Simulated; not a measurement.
## 1T-MnO2 bilayer (AA) in a perpendicular field

Aim: how the 1T-MnO2 bilayer (AA) screens a field along its normal, and what the field does to its bands. A positive field points along +c.

Program: an electronic-structure code. Level of theory: plane-wave DFT, PBE-D4, built-in PAW (set soft_1); PAW set soft_1, in the first sound run; inputs show where later runs differ. Results are calculated unless marked as measured.

## Step 1: Starting point

The cell holds 6 atoms: 4 O and 2 Mn. Cell: a = 2.784 Å, b = 2.784 Å, c = 45.381 Å, α = 90.0°, β = 90.0°, γ = 120.0°. Regions: layer 1: 1T-MnO2, 3 atoms (2 O and 1 Mn); layer 2: 1T-MnO2, 3 atoms (2 O and 1 Mn). Vacuum lies along c.

## Step 2: Relaxing the slab

The starting cell is a guess, so the in-plane lattice and the atoms are relaxed first, with the slab cut off from its images along the normal.

Input file input.yaml:

```yaml
crystal:
  lattice:
    - [2.783753, 0.0, 0.0]
    - [-1.3918765, 2.4108008159, 0.0]
    - [0.0, 0.0, 45.3814341717]
  atoms:
    - { symbol: O, position: [0.6666666667, 0.3333333333, 0.4208769588] }
    - { symbol: Mn, position: [0.0, 0.0, 0.4444627833], spin: 4.0 }
    - { symbol: O, position: [0.3333333333, 0.6666666667, 0.4680486079] }
    - { symbol: O, position: [0.6666666667, 0.3333333333, 0.5319513921] }
    - { symbol: Mn, position: [0.0, 0.0, 0.5555372167], spin: 4.0 }
    - { symbol: O, position: [0.3333333333, 0.6666666667, 0.5791230412] }
  periodic: [true, true, false]
magnetization:
  spin_polarized: true
kpoints:
  mp_grid: { grid: [12, 12, 1] }
hamiltonian:
  xc: pbe
  dispersion: d4
  pseudopotentials: { kind: paw, paw: { folder: soft_1 } }
scf:
  occupations: { method: fermi_dirac, width: 0.05 }
  convergence: { dr2_threshold: 1.0e-09 }
relax:
  f_tol: 0.004
  max_steps: 90
  cell: {}
output:
  write_potential: true
  write_density: true
  volumetric_format: npy
```

On the command line:

```sh
dft run input.yaml --threads 4 --pin off --max-ram 6144MiB --backend cpu --events-out ev --progress --plain --runs-dir out
```

Numbers of over 12 decimals in the logs are rounded to 6 here.

The log of the run:

```text
Warning: relax.cell: scf.convergence.dr2_threshold = 1e-9 eV is looser than the 2.03250875679e-10 eV advised for a relaxation that steers and ends on the stress (1e-10 eV for each atom of the cell: 6, times the square of relax.cell.stress_2d_tol = 0.05 N/m over 17.2 Å (the atoms' height at the walk's start and 5 Å past either face), 2.910e-2 GPa, over a crystal's default 0.05). What an SCF threshold leaves in a stress goes as its square root, and in the free energy as the threshold itself, and one threshold admits the most on a small cell: [figures from the program's tests cut] Set scf.convergence.dr2_threshold to 2.03250875679e-10 eV or tighter. [rest of the remark cut]
Engine: dft, aarch64-unknown-linux-gnu
Pseudopotentials: kind: paw
Pseudopotential: O, paw, valence charge 6, recommended cutoff 420 eV (normal), soft_1/O.paw
Pseudopotential: Mn, paw, valence charge 15, recommended cutoff 420 eV (normal), soft_1/Mn.paw
Functional definition: PBE
  parameter kappa = 0.804
  parameter beta = 0.066725
  exchange = pbe_x(kappa = kappa, mu = beta*pi^2/3)
  correlation = pbe_c(beta = beta)
Crystal: 6 atoms, lattice volume = 304.558 Å³
Basis set: ecut = 420 eV, 6007 PW (Γ), exchange–correlation on 40×40×640 points (8 copies of the dense FFT grid, shifted against one another)
Bands: 38, of which v1, the nominal top of the filled ones, is band 27 counted from 1 (26 counted from 0)
Symmetry: 12 space group operations
Space group: P-3m1 (ITA 164), of the structure as read, at distance tolerance 6.7e-5 Å
Magnetic group: BNS 164.85 (UNI 1315), of the structure as read, at distance tolerance 6.7e-5 Å
k-points: 19 of 144
Non-local potential: O, projectors of the file, l = 0: 2, l = 1: 2, l = 2: 1
Non-local potential: Mn, projectors of the file, l = 0: 3, l = 1: 2, l = 2: 3, l = 3: 1
PAW form: soft (Blöchl's): semilocal exchange-correlation on the pseudo side does not see the compensation charge
PAW one-centre angular grid: O, 110 points (default); XC on 64 Gauss nodes
PAW one-centre angular grid: Mn, 590 points (default); XC on 64 Gauss nodes
Initial density: superposition of atomic densities (neutral atoms: chi_scale 0, normalization atom)
Starting moments: Σ|m| = 8 μB on 2 of 6 sites
Initial wavefunctions: pseudopotential atomic-orbital guess
Functional: x = pbe(κ = 0.804, μ = 0.219515), c = pbe(β = 0.066725)
SCF iter   1: F=—  HF=-10073.605225 eV  |F-HF|=—  |Δ(HF+E_count)|=         —  Δρ=6.21e-2 (↑6.21e-2 ↓4.10e-2)  dr2=2.69e1  dr2_m=1.48e0  M=6.000 μB ∫|m|=6.523 μB  β_m=0.30  ethr=3.10e-3  ⟨swp⟩=16.2  Hψ=10654  notcnv=0
Mixer restart at iter 1: flushing history
preconditioner: auto → Resta (q_TF=auto, 2.045 Å⁻¹)  ε∞=1.9  [insulator: Δε(μ)=1.902 eV  Ē_g=13.496 eV  σ=0.050 eV  W_gap=1.00  n_scr=28 (ndim 8)  ℏωp=13.1 eV  f_vac=0.773  D(μ)=0.00/eV (n_scr^D=0)  ε∞_Penn≈1.9  vacuum switching on, ρ_ref=1.3e-2 e/Å³]
spin=Collinear: Resta preconditioning applied to the charge; magnetization (m = ρ↑ − ρ↓) channel mixes plain (no charge-response kernel on spin).
SCF iter   2: F=—  HF=-10066.281395 eV  |F-HF|=—  |Δ(HF+E_count)|=    7.32e0  Δρ=1.67e-2 (↑1.46e-2 ↓1.67e-2)  dr2=7.65e-1  dr2_m=2.96e-1  M=6.000 μB ∫|m|=6.744 μB  β_m=0.30  ethr=3.10e-3  ⟨swp⟩=5.0  Hψ=4406  notcnv=0  defer=110
SCF iter   3: F=—  HF=-10066.883761 eV  |F-HF|=—  |Δ(HF+E_count)|=   6.02e-1  Δρ=1.24e-2 (↑1.07e-2 ↓1.24e-2)  dr2=3.21e-1  dr2_m=2.11e-1  M=6.000 μB ∫|m|=6.580 μB  β_m=0.62  ethr=1.42e-3  ⟨swp⟩=3.8  Hψ=3472  notcnv=0  defer=119
SCF iter   4: F=—  HF=-10067.815243 eV  |F-HF|=—  |Δ(HF+E_count)|=   9.31e-1  Δρ=5.68e-3 (↑2.69e-3 ↓5.68e-3)  dr2=5.47e-2  dr2_m=4.54e-2  M=6.000 μB ∫|m|=6.192 μB  β_m=0.80  ethr=5.94e-4  ⟨swp⟩=4.2  Hψ=3585  notcnv=0  defer=121
SCF iter   5: F=—  HF=-10067.916823 eV  |F-HF|=—  |Δ(HF+E_count)|=         —  Δρ=4.57e-3 (↑4.57e-3 ↓3.15e-3)  dr2=1.81e-1  dr2_m=2.17e-2  M=6.000 μB ∫|m|=6.061 μB  β_m=0.80  ethr=1.01e-4  ⟨swp⟩=3.8  Hψ=3837  notcnv=0  defer=136
SCF iter   6: F=—  HF=-10068.191898 eV  |F-HF|=—  |Δ(HF+E_count)|=   2.75e-1  Δρ=1.20e-2 (↑1.20e-2 ↓9.81e-3)  dr2=3.37e0  dr2_m=5.44e-3  M=6.000 μB ∫|m|=6.071 μB  β_m=0.22  ethr=1.01e-4  ⟨swp⟩=4.1  Hψ=3678  notcnv=0  defer=143  recentre
SCF iter   7: F=—  HF=-10067.906454 eV  |F-HF|=—  |Δ(HF+E_count)|=   2.85e-1  Δρ=3.21e-3 (↑3.21e-3 ↓2.13e-3)  dr2=4.49e-2  dr2_m=1.36e-2  M=6.000 μB ∫|m|=6.057 μB  β_m=0.34  ethr=1.01e-4  ⟨swp⟩=3.8  Hψ=3586  notcnv=0  defer=150
SCF iter   8: F=—  HF=-10067.901020 eV  |F-HF|=—  |Δ(HF+E_count)|=   5.43e-3  Δρ=1.16e-3 (↑1.16e-3 ↓9.02e-4)  dr2=2.69e-3  dr2_m=2.43e-3  M=6.000 μB ∫|m|=6.055 μB  β_m=0.82  ethr=8.32e-5  ⟨swp⟩=2.9  Hψ=2403  notcnv=0  defer=150
SCF iter   9: F=—  HF=-10067.901129 eV  |F-HF|=—  |Δ(HF+E_count)|=   1.08e-4  Δρ=2.23e-4 (↑1.07e-4 ↓2.23e-4)  dr2=1.18e-4  dr2_m=3.18e-5  M=6.000 μB ∫|m|=6.052 μB  β_m=0.74  ethr=4.98e-6  ⟨swp⟩=3.2  Hψ=3202  notcnv=0  defer=150
SCF iter  10: F=—  HF=-10067.901096 eV  |F-HF|=—  |Δ(HF+E_count)|=   3.23e-5  Δρ=6.13e-5 (↑4.43e-5 ↓6.13e-5)  dr2=5.56e-6  dr2_m=4.99e-6  M=6.000 μB ∫|m|=6.052 μB  β_m=0.87  ethr=2.18e-7  ⟨swp⟩=3.7  Hψ=3304  notcnv=0  defer=150
SCF iter  11: F=—  HF=-10067.901097 eV  |F-HF|=—  |Δ(HF+E_count)|=   8.35e-7  Δρ=3.28e-5 (↑1.99e-5 ↓3.28e-5)  dr2=2.71e-6  dr2_m=1.03e-6  M=6.000 μB ∫|m|=6.052 μB  β_m=0.94  ethr=1.03e-8  ⟨swp⟩=3.3  Hψ=2942  notcnv=0  defer=150
SCF iter  12: F=—  HF=-10067.901097 eV  |F-HF|=—  |Δ(HF+E_count)|=   3.15e-7  Δρ=1.25e-5 (↑1.13e-5 ↓1.25e-5)  dr2=1.43e-6  dr2_m=8.36e-8  M=6.000 μB ∫|m|=6.052 μB  β_m=0.79  ethr=5.02e-9  ⟨swp⟩=3.2  Hψ=2952  notcnv=0  defer=150
SCF iter  13: F=—  HF=-10067.901097 eV  |F-HF|=—  |Δ(HF+E_count)|=   5.99e-8  Δρ=7.89e-6 (↑7.89e-6 ↓7.25e-6)  dr2=4.35e-7  dr2_m=4.62e-8  M=6.000 μB ∫|m|=6.052 μB  β_m=0.68  ethr=2.65e-9  ⟨swp⟩=3.1  Hψ=2716  notcnv=0  defer=150
SCF iter  14: F=—  HF=-10067.901097 eV  |F-HF|=—  |Δ(HF+E_count)|=   4.21e-8  Δρ=2.10e-6 (↑1.23e-6 ↓2.10e-6)  dr2=8.73e-9  dr2_m=6.78e-9  M=6.000 μB ∫|m|=6.052 μB  β_m=0.71  ethr=8.06e-10  ⟨swp⟩=2.9  Hψ=2547  notcnv=0  defer=150
SCF iter  15: F=—  HF=-10067.901097 eV  |F-HF|=—  |Δ(HF+E_count)|=   2.46e-9  Δρ=9.89e-7 (↑7.50e-7 ↓9.89e-7)  dr2=2.98e-9  dr2_m=1.20e-9  M=6.000 μB ∫|m|=6.052 μB  β_m=0.81  ethr=1.62e-11  ⟨swp⟩=3.7  Hψ=3121  notcnv=0  defer=150
SCF iter  16: F=—  HF=-10067.901097 eV  |F-HF|=—  |Δ(HF+E_count)|=  8.73e-11  Δρ=3.81e-7 (↑2.20e-7 ↓3.81e-7)  dr2=1.64e-9  dr2_m=5.73e-11  M=6.000 μB ∫|m|=6.052 μB  β_m=0.76  ethr=5.52e-12  ⟨swp⟩=3.3  Hψ=2605  notcnv=0  defer=150
[...]
iter 1 solved again at ethr=4.79e-8 eV; its pass at ethr=3.10e-3 eV (dr2=2.58e-5 eV) is discarded
SCF iter   1: F=—  HF=-10068.286898 eV  |F-HF|=—  |Δ(HF+E_count)|=         —  Δρ=9.17e-6 (↑9.17e-6 ↓8.38e-6)  dr2=8.53e-8  dr2_m=3.93e-9  M=6.000 μB ∫|m|=6.081 μB  β_m=0.65  ethr=4.79e-8  ⟨swp⟩=7.3  Hψ=17944  notcnv=0
preconditioner: auto → Resta (q_TF=auto, 2.025 Å⁻¹)  ε∞=2.2  [insulator: Δε(μ)=0.949 eV  Ē_g=11.772 eV  σ=0.050 eV  W_gap=1.00  n_scr=28 (ndim 8)  ℏωp=12.7 eV  f_vac=0.795  D(μ)=0.00/eV (n_scr^D=0)  ε∞_Penn≈2.2  vacuum switching on, ρ_ref=1.0e-2 e/Å³]
spin=Collinear: Resta preconditioning applied to the charge; magnetization (m = ρ↑ − ρ↓) channel mixes plain (no charge-response kernel on spin).
SCF iter   2: F=—  HF=-10068.287133 eV  |F-HF|=—  |Δ(HF+E_count)|=   2.35e-4  Δρ=3.53e-6 (↑3.53e-6 ↓2.91e-6)  dr2=1.33e-8  dr2_m=1.49e-9  M=6.000 μB ∫|m|=6.081 μB  β_m=0.53  ethr=1.58e-10  ⟨swp⟩=4.3  Hψ=3900  notcnv=0
SCF iter   3: F=—  HF=-10068.287164 eV  |F-HF|=—  |Δ(HF+E_count)|=   3.13e-5  Δρ=1.59e-6 (↑1.59e-6 ↓1.43e-6)  dr2=3.14e-9  dr2_m=1.48e-10  M=6.000 μB ∫|m|=6.081 μB  β_m=0.57  ethr=2.47e-11  ⟨swp⟩=3.3  Hψ=3019  notcnv=0
SCF iter   4: F=—  HF=-10068.287181 eV  |F-HF|=—  |Δ(HF+E_count)|=   1.75e-5  Δρ=6.95e-7 (↑6.88e-7 ↓6.95e-7)  dr2=9.06e-9  dr2_m=5.92e-11  M=6.000 μB ∫|m|=6.081 μB  β_m=0.47  ethr=5.81e-12  ⟨swp⟩=3.9  Hψ=3284  notcnv=0  defer=3  recentre
SCF iter   5: F=—  HF=-10068.287180 eV  |F-HF|=—  |Δ(HF+E_count)|=   1.20e-6  Δρ=4.98e-7 (↑4.53e-7 ↓4.98e-7)  dr2=1.41e-9  dr2_m=5.32e-11  M=6.000 μB ∫|m|=6.081 μB  β_m=0.67  ethr=5.81e-12  ⟨swp⟩=3.0  Hψ=2261  notcnv=0  defer=3
SCF iter   6: F=—  HF=-10068.287183 eV  |F-HF|=—  |Δ(HF+E_count)|=   2.59e-6  Δρ=1.86e-7 (↑1.86e-7 ↓1.71e-7)  dr2=1.70e-10  dr2_m=4.66e-11  M=6.000 μB ∫|m|=6.081 μB  β_m=0.71  ethr=2.62e-12  ⟨swp⟩=4.0  Hψ=3512  notcnv=0  defer=3
iter 7 met the thresholds in force, and the SCF goes on: an eigenvalue changes by 7.64 meV, over its tolerance of 0.05 meV (output.eigenvalues, Limitations)
SCF iter   7: F=-10068.287183 eV  HF=-10068.287183 eV  |F-HF|=4.80e-8  |Δ(HF+E_count)|=   2.30e-7  Δρ=2.28e-7 (↑2.28e-7 ↓1.56e-7)  dr2=4.44e-10  dr2_m=4.21e-12  M=6.000 μB ∫|m|=6.081 μB  β_m=0.85  ethr=1.00e-12  ⟨swp⟩=17.5  Hψ=11437  notcnv=0
iter 8 met the thresholds in force, and the SCF goes on: an eigenvalue changes by 0.45 meV, over its tolerance of 0.05 meV (output.eigenvalues, Limitations)
SCF iter   8: F=-10068.287183 eV  HF=-10068.287183 eV  |F-HF|=6.15e-10  |Δ(HF+E_count)|=   4.81e-8  Δρ=7.12e-8 (↑3.74e-8 ↓7.12e-8)  dr2=4.17e-11  dr2_m=1.06e-12  M=6.000 μB ∫|m|=6.081 μB  β_m=1.00  ethr=1.00e-12  ⟨swp⟩=10.9  Hψ=9081  notcnv=0
Mixer restart at iter 8: flushing history
SCF iter   9: F=-10068.287183 eV  HF=-10068.287183 eV  |F-HF|=1.75e-10  |Δ(HF+E_count)|=  5.20e-10  Δρ=4.18e-8 (↑4.18e-8 ↓2.51e-8)  dr2=1.83e-11  dr2_m=2.87e-13  M=6.000 μB ∫|m|=6.081 μB  ethr=1.00e-12  ⟨swp⟩=9.8  Hψ=8670  notcnv=0
SCF 10 converged in 9 iterations: F = -10068.287183 eV  dr2 = 1.83e-11
relax step  10: F+E_penalty+E_count = -10068.28718297 eV  Δ(F+E_penalty+E_count) = -8.649e-4 eV  max|allowed force component| = 1.428e-4 eV/Å  Δτ_max = 0.0000 Å  P = +0.009 N/m  Ω = 322.878 Å³  fix = [c, alpha, beta]  reactions: c +0.000 N/m  stress off target by 8.56e-3 N/m on what of the cell is left free  SCF on the basis re-selected at this cell (its energy is not comparable with the rows above)  (9 SCF iters)
basis re-selected at this cell: Δ(F+E_penalty+E_count) = -8.649e-4 eV, ΔP = +0.008 N/m vs the last step (what re-selecting the basis moved, of the pressure what is left beyond the Pulay correction that the steps carried, after the strain that the cell walked since its last selection, with what the two solves' SCF thresholds leave and, on support functions, any second-order correction that the steps lacked; it is no m [...]
WARN: The output density's exchange-correlation potential varies sharply where the density is thin. Do not read a vacuum level from v_tot or v_xc, or from such a field of the output density. On a cell that repeats whose density bears no net charge and no dipole along the vacuum's axis use v_es (v_loc + v_h of the components); under efield.dipole_correction with no amplitude use v_es + v_field, which holds any externa [...]
SCF converged after 9 iterations
an eigenvalue changed by more than its tolerance at an iteration that met the thresholds in force, so the SCF went on 2 times, its first undamped step at iteration 8: the last check found none over its tolerance
Magnetization: 6.0000 μB (30.0000 up, 24.0000 down)
Absolute magnetization: 6.0833 μB (∫|ρ↑−ρ↓|, with the PAW one-centre terms)
Spin contamination: 0.0698 ħ² per cell (⟨S²⟩ above its minimum at these occupations)
Per-site moments (μB) at R_I (Å): [(0.046759, 0.788702), (2.504210, 0.788112), (0.046904, 0.788112), (0.046904, 0.788112), (2.504210, 0.788112), (0.046759, 0.788702)]
Free energy (F): -10068.287183 eV
Harris-Foulkes:  -10068.287183 eV  (|F-HF|=1.75e-10)
Internal energy: -10068.287178 eV  (E = F + TS)
E sigma→0 (E₀):  -10068.287180 eV
Entropy (-TS):   -0.000005 eV (-0.001 meV/atom)
Fermi energy:    -7.074427 eV
--- Per-component energies (eV) ---
  E_band       = -1555.290876
  E_kinetic    = 1302.888126
  E_local      = -325471.085586  (includes V_loc(G=0)·N_el)
  E_nonlocal   = 1104.757304
  E_hartree    = 161498.289486
  E_xc         = -504.163582
  E_vxc        = -643.746862  (∫ρ·V_xc dr)
  E_paw        = -3289.896827  (= ΣΔE_a)
  E_vpaw       = -844.685094  (= ΣTr[D̂ρ^β])
  E_aug_tail   = 0.003202  (compensation charges beyond the density's cutoff)
  E_ewald      = 155291.829545
  E_disp       = -0.908847  (pairwise vdW)
  E_smearing   = -0.000005  (= −TS)
  E_closure    = 0.000000  (closes the sum)
  Σ components = -10068.287183   (vs F -10068.287183, Δ=0.00e0)
--- Forces (eV/Å), atoms counted from 1 ---
  atom   1  O      0.00000000     0.00000000     0.00007528
  atom   2  Mn    -0.00000000    -0.00000000     0.00014279
  atom   3  O     -0.00000000    -0.00000000    -0.00002708
  atom   4  O      0.00000000     0.00000000     0.00002708
  atom   5  Mn    -0.00000000     0.00000000    -0.00014279
  atom   6  O     -0.00000000    -0.00000000    -0.00007528
  max |Σ_I F_I| component: 1.86e-17 eV/Å
--- 2D stress c σ (N/m, compression-positive) ---
        0.008558       0.000000       0.000000
        0.000000       0.008558      -0.000000
        0.000000      -0.000000       0.000000
  P = ½ c Tr σ = 0.0086 N/m
--- Band table (eV; the first three rows and the last of 38) ---
  k-point 0 ↑: bands = [... 23 lower, -8.9730, -8.9298, -8.9298, -8.9040, -8.9040, -7.8109, -7.6343, -4.6343, ... 7 higher]
  k-point 1 ↑: bands = [... 23 lower, -8.9923, -8.9652, -8.8084, -8.7334, -8.7125, -7.7785, -7.5844, -4.8553, ... 7 higher]
  k-point 2 ↑: bands = [... 23 lower, -9.0750, -8.9106, -8.5414, -8.4835, -8.4623, -7.8013, -7.5993, -5.3841, ... 7 higher]
  k-point 18 ↓: bands = [... 23 lower, -10.1501, -6.2869, -6.2486, -5.4758, -5.4758, -5.4635, -5.4635, -4.0205, ... 7 higher]
  the weakly bound empty levels are not read free of the cell's end (no_gap_told)
--- Relaxed structure (8 steps of the walk, 8 accepted, 2 SCFs on fresh bases) ---
  F+E_penalty+E_count = -10068.28718297 eV   max|allowed force component| = 1.428e-4 eV/Å   (the final SCF, on the basis selected at the relaxed cell)
  cell:  # Å, volume = 322.8779 Å³
    - [2.866254, 0.0, 0]
    - [-1.433127, 2.482249, 0]
    - [0, 0, 45.3814341717]
  atoms:
    - { symbol: O, position: [0.666667, 0.333333, 0.428729] }
    - { symbol: Mn, position: [1.870759795630169e-18, 3.741519591259837e-18, 0.449834] }
    - { symbol: O, position: [0.333333, 0.666667, 0.470875] }
    - { symbol: O, position: [0.666667, 0.333333, 0.529125] }
    - { symbol: Mn, position: [-1.870759795629668e-18, -3.741519591259838e-18, 0.550166] }
    - { symbol: O, position: [0.333333, 0.666667, 0.571271] }
```

It took 2.1 min on 4 threads of Arm Neoverse V1, shared host; peak memory 0.93 GiB; 7.7 min of CPU time.

Relaxation path:

| step | energy less that of the first step (eV) | largest force component (eV/Å) | volume (Å³) |
| --- | --- | --- | --- |
| 1 | 0.0000 | 1.4707 | 304.56 |
| 2 | -0.3339 | 0.4544 | 320.80 |
| 3 | -0.3601 | 0.1095 | 322.68 |
| 4 | -0.3623 | 0.0267 | 322.01 |
| 5 | -0.3629 | 0.0025 | 321.91 |
| 6 | -0.3629 | 0.0002 | 321.87 |
| 7* | -0.3858 | 0.0007 | 321.87 |
| 8 | -0.3853 | 0.0017 | 322.77 |
| 9 | -0.3852 | 0.0001 | 322.88 |
| 10* | -0.3861 | 0.0001 | 322.88 |

Relaxation steps marked * repeat the geometry before them on a plane-wave basis chosen anew for their cell, so energy and pressure can jump there.

Forces are held to the 12 operations that the run works with; a distortion that breaks them can't arise in this run.

| cell as run | before | after | change |
| --- | --- | --- | --- |
| a (Å) | 2.784 | 2.866 | +3.0 % |
| b (Å) | 2.784 | 2.866 | +3.0 % |

The atoms that moved most (Å, along periodic axes as changes of fractional coordinates times the final cell, across vacuum about the mean position):

| atom | dx | dy | dz | length |
| --- | --- | --- | --- | --- |
| O1 | 0.000 | 0.000 | 0.356 | 0.356 |
| O6 | 0.000 | 0.000 | -0.356 | 0.356 |
| Mn2 | 0.000 | 0.000 | 0.244 | 0.244 |
| Mn5 | 0.000 | 0.000 | -0.244 | 0.244 |
| O4 | 0.000 | 0.000 | -0.128 | 0.128 |
| O3 | 0.000 | 0.000 | 0.128 | 0.128 |

The relaxed structure:

```xyz
6
Lattice="2.8663 0.0000 0.0000 -1.4331 2.4822 0.0000 0.0000 0.0000 45.3814" Properties=species:S:1:pos:R:3
O     1.4331    0.8274   19.4563
Mn    0.0000    0.0000   20.4141
O     0.0000    1.6548   21.3690
O     1.4331    0.8274   24.0124
Mn    0.0000    0.0000   24.9673
O     0.0000    1.6548   25.9251
```

This step gave:

| Property | Result |
| --- | --- |
| total moment | 6.000 μB |
| site moments | 0.04676, 2.504, 0.04690, 0.04690, 2.504, 0.04676 μB |

Site moment by atom:

| atom | site moment (μB) |
| --- | --- |
| O1 | 0.05 |
| Mn2 | 2.50 |
| O3 | 0.05 |
| O4 | 0.05 |
| Mn5 | 2.50 |
| O6 | 0.05 |

The lattice constant a goes from 2.784 to 2.866 Å.

(Continued in part 2 of 3.)

[Logs are printed without paths, hosts, clocks, repeated set-up lines and the standing remarks that a program may print on its own settings, such as how far it seeks lower states.]

[Hosts, paths, dates, database ids (printed as entryN), source tags and the programs' standing remarks are cut or masked in the printed files.]

[Maps of the electrostatic potential energy from the program leave out the sawtooth potential of an applied field or a dipole correction, so their vacuum need not be flat; planar profiles and work functions include it.]
